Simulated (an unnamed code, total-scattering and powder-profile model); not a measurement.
## What does this PDF say?

The sample is crystalline Mg2ZnS3. G(r) = 4πr[ρ(r) − ρ₀] is calculated in real space: each pair gives a Gaussian of variance (Ui + Uj)(1 − δ₂/r² + Qbroad²r²) and weight bi bj/⟨b⟩², damped by exp(−(Qdamp r)²/2) and cut at Qmax. Settings: neutron weights, Uiso Zn 0.0036, S 0.0034, Mg 0.0043 Å², Qmax 35 Å⁻¹, Qdamp 0.01 Å⁻¹, Qbroad 0.02 Å⁻¹, δ₂ 0 Å², r up to 20.0 Å.

r (Å), G (Å⁻²) and a bar from the least value:
```
     1.00      -0.74 ###########
     1.20      -0.89 ###########
     1.60      -1.19 ###########
     1.80      -1.34 ###########
     2.20      -1.65 ##########
     2.40       0.01 ############
     2.60       6.56 ###################
     3.00      -2.22 ##########
     3.20      -2.37 #########
     3.40      -1.66 ##########
     3.80      -0.09 ############
     4.00      -2.98 #########
     4.40       2.93 ###############
     4.60      -1.74 ##########
     4.80      -3.55 ########
     5.20       0.26 ############
     5.40      -3.91 ########
     5.60       1.58 ##############
     6.00      -3.90 ########
     6.20       7.50 ####################
     6.60      -4.86 #######
     6.80      -5.07 ######
     7.00      -5.00 #######
     7.40      -3.05 #########
     7.60       3.29 ################
     7.80       2.22 ##############
     8.20       2.71 ###############
     8.40      -0.49 ###########
     8.80      -3.63 ########
     9.00      -4.44 #######
     9.20       1.93 ##############
     9.60      16.60 ##############################
     9.80      -5.16 ######
    10.00      -7.32 ####
    10.40      -3.74 ########
    10.60       8.95 ######################
    11.00       0.02 ############
    11.20      -0.08 ############
    11.40      -0.50 ###########
    11.80       5.65 ##################
    12.00       0.18 ############
    12.20      -7.12 ####
    12.60      -0.65 ###########
    12.80      -0.11 ############
    13.20       4.95 #################
    13.40      -3.04 #########
    13.60      -8.07 ###
    14.00       6.16 ###################
    14.20      -6.05 #####
    14.40      -8.63 ###
    14.80       2.72 ###############
    15.00       4.57 #################
    15.40      -1.15 ###########
    15.60      -3.07 #########
    15.80       9.36 ######################
    16.20      -3.88 ########
    16.40      10.64 ########################
    16.60       4.69 #################
    17.00      -3.59 ########
    17.20       5.15 ##################
    17.60     -11.06 
    17.80      -8.02 ###
    18.00       4.46 #################
    18.40      -2.43 #########
    18.60       1.06 #############
    18.80      12.32 #########################
    19.20      -0.80 ###########
    19.40      -2.31 #########
    19.80      -5.42 ######
    20.00       0.46 ############
```

Q: Which pairs make the first peaks, at what distances and how many?

| maximum (Å) | G (Å⁻²) | heaviest pairs near it |
| --- | --- | --- |
| 2.56 | 7.3 | Zn–S 2.527 Å, 6 per Zn on average; S–Mg 2.578 to 2.591 Å, 4 per S on average |
| 3.63 | 12.8 | Zn–Mg 3.606 Å, 6 per Zn on average; Mg–Mg 3.630 to 3.661 Å, 9 per Mg on average; Zn–Zn 3.630 Å, 6 per Zn on average |

Weights bi bj/⟨b⟩² an atom pair: Zn–Zn 1.86, Zn–S 0.93, Zn–Mg 1.76, S–S 0.47, S–Mg 0.88, Mg–Mg 1.67.

Some elements scatter nearly alike (Zn and Mg), so their split among the neighbours comes from the model, not from G(r).

Below the shortest distance G follows −4πρ₀r with ρ₀ = 0.0593 Å⁻³, a slope of -0.745 Å⁻³. The cut at Qmax adds ripples of period 2π/Qmax = 0.18 Å.

The structure:

Space group P-3m1 (no. 164), a = 3.6299 Å, c = 8.8720 Å.

```csv
site,atom,x,y,z
1a,Zn,0,0,0
1b,S,0,0,1/2
2d,S,2/3,1/3,0.8409
2d,Mg,2/3,1/3,0.3308
```

The structure is made up (other elements in a known structure type) and was relaxed with DFT (PBEsol) in that symmetry; it need not be stable.

Cost of the run (unnamed code, cell relaxation, PBEsol, Mg2ZnS3, 6 atoms, k-mesh 8×8×3, cutoff 420 eV): 5.6 s of wall time on 4 threads of Arm Neoverse V2, shared host.

[Logs are printed without paths, hosts, clocks, repeated set-up lines and the standing remarks that a program may print on its own settings, such as how far it seeks lower states.]

[A formula made up here can match a known compound.]
